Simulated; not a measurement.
# Lattice dynamics of AlP (model cell, started as CsCl type), part 2 of 2

Aim: the phonons of AlP (model cell, started as CsCl type) at a cell relaxed beforehand at this level. After the zone centre comes a 4×4×4 q mesh on a 12×12×12 k mesh.

DFT PBE, scalar-relativistic, plane waves, PAW.

So far. Step 2 (Linear response at the zone centre): Before it was imposed, the acoustic sum rule was missed by 2.1e-5 eV/Å². Small misses are needed for a sound result but don't prove that mesh and cutoff are converged. The lowest optical mode is real, 152 cm⁻¹.

The structure was built from a prototype and need not be the compound's stable phase.

**3. The dispersion (continued)**

Interpolated from a 4×4×4 q mesh. Phonon branches along the path, in cm⁻¹:

| point | branch 1 | branch 2 | branch 3 | branch 4 | branch 5 | branch 6 |
| --- | --- | --- | --- | --- | --- | --- |
| Γ | 0 | 0 | 0 | 152 | 152 | 152 |
| halfway | -48 | -48 | 111 | 128 | 128 | 165 |
| X | -136 | -136 | 124 | 124 | 176 | 207 |
| halfway | -230 | -105 | 92 | 118 | 186 | 201 |
| M | -268 | 66 | 120 | 120 | 221 | 221 |
| halfway | -73 | 49 | 85 | 110 | 178 | 189 |
| Γ | 0 | 0 | 0 | 152 | 152 | 152 |
| halfway | -221 | -76 | -76 | 155 | 155 | 165 |
| R | 222 | 222 | 222 | 227 | 227 | 227 |
| halfway | -130 | -53 | 109 | 170 | 185 | 215 |
| X | -136 | -136 | 124 | 124 | 176 | 207 |
| jump to R | 222 | 222 | 222 | 227 | 227 | 227 |
| halfway | -159 | 96 | 96 | 149 | 190 | 190 |
| M | -268 | 66 | 120 | 120 | 221 | 221 |

The phonon branches as a text plot (rows in cm⁻¹):

```
    216 |       **   *****                   ***** ****  **    **
    196 |     **  ****    ****             ***   **  * **  ****
    175 |   ** *****         ***        ****     **** ****  *
    155 |***  *               * *********   *    *   *     * *
    134 |  ********           ***  *****          *   **** **
    113 |   *    *********   *              *     ***  **      **
     93 |          ** *  *****             *         **      ***
     72 |  *         *****    ***    **           **            *
     52 | *          *    *  *  *  **
     31 | **               **  * *     *
     10 |*                       * *
    -10 |                       ***
    -31 |                                **
    -51 |   *                                       *
    -72 |    *      *        *          *                   *
    -93 |     *                                    *
   -113 |                            **    *         *
   -134 |      *****                                * * **
   -154 |                  **                        * **    *
   -175 |                                             *
   -196 |         *                    * **
   -216 |          *      *             *
   -237 |           *                                         *
   -257 |            *****                                     **
         Γ      X      M          Γ            R        X|R     M
```

The phonon density of states has structure finer than the step of the table below, so its rows give means over 20 cm⁻¹, whole bins alone (the curve runs from -268 to 228 cm⁻¹). Peaks (cm⁻¹: height): 92.5: 0.0309, 122.5: 0.0324, 202.5: 0.0552.

Tetrahedra on a 20×20×20 mesh, mean over bins of 5 cm-1. Interpolated from a 4×4×4 q mesh. Table of phonon density of states by wavenumber; means over each step:

| wavenumber (cm⁻¹) | phonon density of states (1/cm⁻¹/cell) |
| --- | --- |
| -240 | 0.00291 |
| -220 | 0.00390 |
| -200 | 0.00713 |
| -180 | 0.00845 |
| -160 | 0.00678 |
| -140 | 0.00645 |
| -120 | 0.00681 |
| -100 | 0.00694 |
| -80 | 0.00800 |
| -60 | 0.00584 |
| -40 | 0.00417 |
| -20 | 0.00356 |
| 0 | 0.00396 |
| 20 | 0.00443 |
| 40 | 0.00496 |
| 60 | 0.0101 |
| 80 | 0.0193 |
| 100 | 0.0255 |
| 120 | 0.0285 |
| 140 | 0.0220 |
| 160 | 0.0227 |
| 180 | 0.0374 |
| 200 | 0.0433 |

The partial phonon density of states has structure finer than the step of the table below, so its rows give means over 10 cm⁻¹, whole bins alone (the curve runs from -277 to 238 cm⁻¹). Peaks (cm⁻¹: height): Al 124.4: 0.0244, 198.8: 0.0424; P -186.4: 0.0108, -170.2: 0.00862, -128.1: 0.00857, -82.8: 0.0100, 43.4: 0.00729, 88.8: 0.0129, 176.2: 0.0136.

Phonopy on the run's constants, 19x19x19 mesh, Gaussian sigma 3.7 cm-1. Interpolated from a 4×4×4 q mesh. The partial phonon density of states by wavenumber; means over each step; values in 1/cm⁻¹/cell:

| wavenumber (cm⁻¹) | Al | P |
| --- | --- | --- |
| -270 | 0 | 5.4e-4 |
| -260 | 0 | 0.00203 |
| -250 | 0 | 0.00278 |
| -240 | 0 | 0.00272 |
| -230 | 5.1e-6 | 0.00359 |
| -220 | 1.2e-5 | 0.00362 |
| -210 | 2.8e-5 | 0.00601 |
| -200 | 4.7e-5 | 0.00599 |
| -190 | 7.7e-5 | 0.00921 |
| -180 | 8.0e-5 | 0.00774 |
| -170 | 1.1e-4 | 0.00798 |
| -160 | 7.5e-5 | 0.00581 |
| -150 | 7.4e-5 | 0.00555 |
| -140 | 6.9e-5 | 0.00701 |
| -130 | 9.2e-5 | 0.00834 |
| -120 | 1.1e-4 | 0.00647 |
| -110 | 1.4e-4 | 0.00664 |
| -100 | 1.4e-4 | 0.00675 |
| -90 | 2.2e-4 | 0.00726 |
| -80 | 2.9e-4 | 0.00876 |
| -70 | 2.1e-4 | 0.00633 |
| -60 | 2.2e-4 | 0.00562 |
| -50 | 3.1e-4 | 0.00506 |
| -40 | 4.5e-4 | 0.00562 |
| -30 | 3.8e-4 | 0.00454 |
| -20 | 2.8e-4 | 0.00201 |
| -10 | 2.6e-4 | 6.0e-4 |
| 0 | 1.3e-4 | 4.7e-4 |
| 10 | 4.3e-4 | 0.00128 |
| 20 | 9.9e-4 | 0.00249 |
| 30 | 8.2e-4 | 0.00380 |
| 40 | 0.00104 | 0.00612 |
| 50 | 0.00150 | 0.00579 |
| 60 | 0.00260 | 0.00793 |
| 70 | 0.00547 | 0.00875 |
| 80 | 0.00902 | 0.0114 |
| 90 | 0.0135 | 0.0126 |
| 100 | 0.0133 | 0.0123 |
| 110 | 0.0138 | 0.0106 |
| 120 | 0.0205 | 0.00830 |
| 130 | 0.0221 | 0.00636 |
| 140 | 0.0163 | 0.00581 |
| 150 | 0.0137 | 0.00448 |
| 160 | 0.0159 | 0.00669 |
| 170 | 0.0183 | 0.0113 |
| 180 | 0.0255 | 0.0119 |
| 190 | 0.0354 | 0.00833 |
| 200 | 0.0411 | 0.00524 |
| 210 | 0.0217 | 0.00272 |
| 220 | 0.00305 | 8.1e-4 |
| 230 | 7.9e-5 | 5.3e-5 |

Second derivatives of the energy by pair, one row for each kind of neighbour of each atom listed. Each entry sums the pair over the periodic images of the supercell that the q mesh stands for, and in a polar crystal it holds the long-range dipole part too. Force constants by pair, by row:

| atom | neighbour | distance (Å) | third of the trace (eV/Å²) | along the pair's line (eV/Å²) |
| --- | --- | --- | --- | --- |
| Al1 | itself | 0 | 2.502 | – |
| Al1 | P | 2.703 | -0.0864 | -0.4714 |
| Al1 | Al | 3.121 | -0.2082 | -0.6965 |
| Al1 | Al | 4.414 | 0.0208 | 0.0283 |
| Al1 | P | 5.176 | -0.0271 | -0.0492 |
| Al1 | Al | 5.406 | -0.0524 | -0.1367 |
| Al1 | Al | 6.242 | -0.0104 | 0.0391 |
| Al1 | P | 6.802 | 0.0059 | 0.0167 |
| Al1 | Al | 6.979 | 0.0036 | 0.0191 |
| P2 | itself | 0 | -0.248 | – |
| P2 | Al | 2.703 | -0.0864 | -0.4714 |
| P2 | P | 3.121 | 0.0161 | -1.253 |
| P2 | P | 4.414 | 0.2258 | 0.6173 |
| P2 | Al | 5.176 | -0.0271 | -0.0492 |
| P2 | P | 5.406 | -0.0935 | -0.0799 |
| P2 | P | 6.242 | 0.2083 | 0.3918 |
| P2 | Al | 6.802 | 0.0059 | 0.0167 |
| P2 | P | 6.979 | -0.0946 | -0.0017 |

Symmetry leaves 10 wavevectors to solve. The lowest mode among them, the acoustic zeros apart, lies at q = (0, -0.5, -0.5) and is imaginary, 267.6i cm⁻¹, so the energy falls along it.

**4. Outcome**

* space group (within 0.01 Å): Pm-3m
* volume per atom: 15.2 Å³
* electronic character: no gap on this mesh
* highest optical mode at the zone centre (no LO-TO term): 152 cm⁻¹
* lowest optical zone-centre mode: 152 cm⁻¹
* lowest mode on the q mesh (acoustic modes at Γ apart): -268 cm⁻¹
* highest frequency on the path or at a solved wavevector: 227 cm⁻¹
* imaginary modes on the 4×4×4 q mesh: yes

What this shows: Modes are clearly imaginary (beyond 10i cm⁻¹) at 8 of the 10 irreducible wavevectors, most at q = (0, -0.5, -0.5) (267.6i cm⁻¹), so this structure is not a minimum of the energy. The optical modes at Γ form one degenerate level at 152 cm⁻¹. With no gap, or one that is small against the smearing, the frequencies hang on the k mesh and the smearing, most of all near Kohn anomalies. The starting cell was built on a prototype and not taken from a measurement, so the phase need not exist. These are harmonic frequencies at zero temperature: anharmonic shifts, linewidths and thermal expansion are left out.

Wall times of the underlying runs (DFPT phonons, PBE, AlP, 2 atoms, k-mesh 12×12×12, cutoff 420 eV), all on 4 threads of Arm Neoverse V2, shared host:

| q-mesh | wall time |
| --- | --- |
| – | 3 s |
| 4×4×4 | 71 s |

[Logs are printed without paths, hosts, clocks, repeated set-up lines and the standing remarks that a program may print on its own settings, such as how far it seeks lower states.]

[Hosts, paths, dates, database ids (printed as entryN), source tags and the programs' standing remarks are cut or masked in the printed files.]
